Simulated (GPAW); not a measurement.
# Calculated records

A Pt chain with one Ni atom in line: relaxation, then transmission at several levels. The cell holds 17 atoms: 16 Pt and 1 Ni. Cell: a = 9.000 Å, b = 9.000 Å, c = 40.493 Å, α = 90.0°, β = 90.0°, γ = 90.0°. Regions: left lead, 8 atoms (8 Pt); channel, 1 atom (1 Ni); right lead, 8 atoms (8 Pt). Vacuum lies along a and b. The structure is stacked along c, and the current runs across the ab planes. The calculation used GPAW LCAO, PAW setups; Landauer transmission from Green's functions with principal layers (ASE), zero bias (and 2 further levels or steps) in GPAW 26.7.0, with DZP basis, PBE, grid spacing 0.18 Å, smearing width 0.1 eV, energies (-2, 2, 0.025) eV, broadening 0.0001 eV, 1×1×2 SCF mesh, 10 k-points along the leads, period 12 Å, temperature 300 K, bias (0.1, 0.2, 0.5, 1, 1.5, 2) V, collinear spin, starting moments on Ni, summing to 1 μB in one of its runs. The conductance is 3.07 G₀. The transmission at the Fermi level, mean of the spins is 3.07. The thermopower is 3.69 μV/K. It took 7 runs, 2.9 h in all on 1 thread of Arm Neoverse N1, shared host (the runs of this entry). In the dzp basis the junction conducts 3.07 G₀ at 300 K, with T = 3.07 as the mean of the two spins at the Fermi level; the szp basis reaches that conductance within 10 %. Relaxation moved atoms by up to 0.0036 Å and took the conductance from 3.07 to 3.07 G₀, as a ratio a smaller change than the step from dzp to the minimal basis. The leads kept an estimated spacing and the cell its length, so the junction may be under some tension or compression. The geometry comes from the orbital basis, which tends to overbind, and kept the symmetry of the start, so a structure of lower symmetry may lie lower. Spin-orbit coupling is left out, which matters for the heavy atoms here. The currents use the zero-bias T(E) throughout, which holds only while the bias is small against the distance to the nearest feature. One magnetic start was tried; another order may lie lower.

[Hosts, paths, dates, database ids (printed as entryN), source tags and the programs' standing remarks are cut or masked in the printed files.]
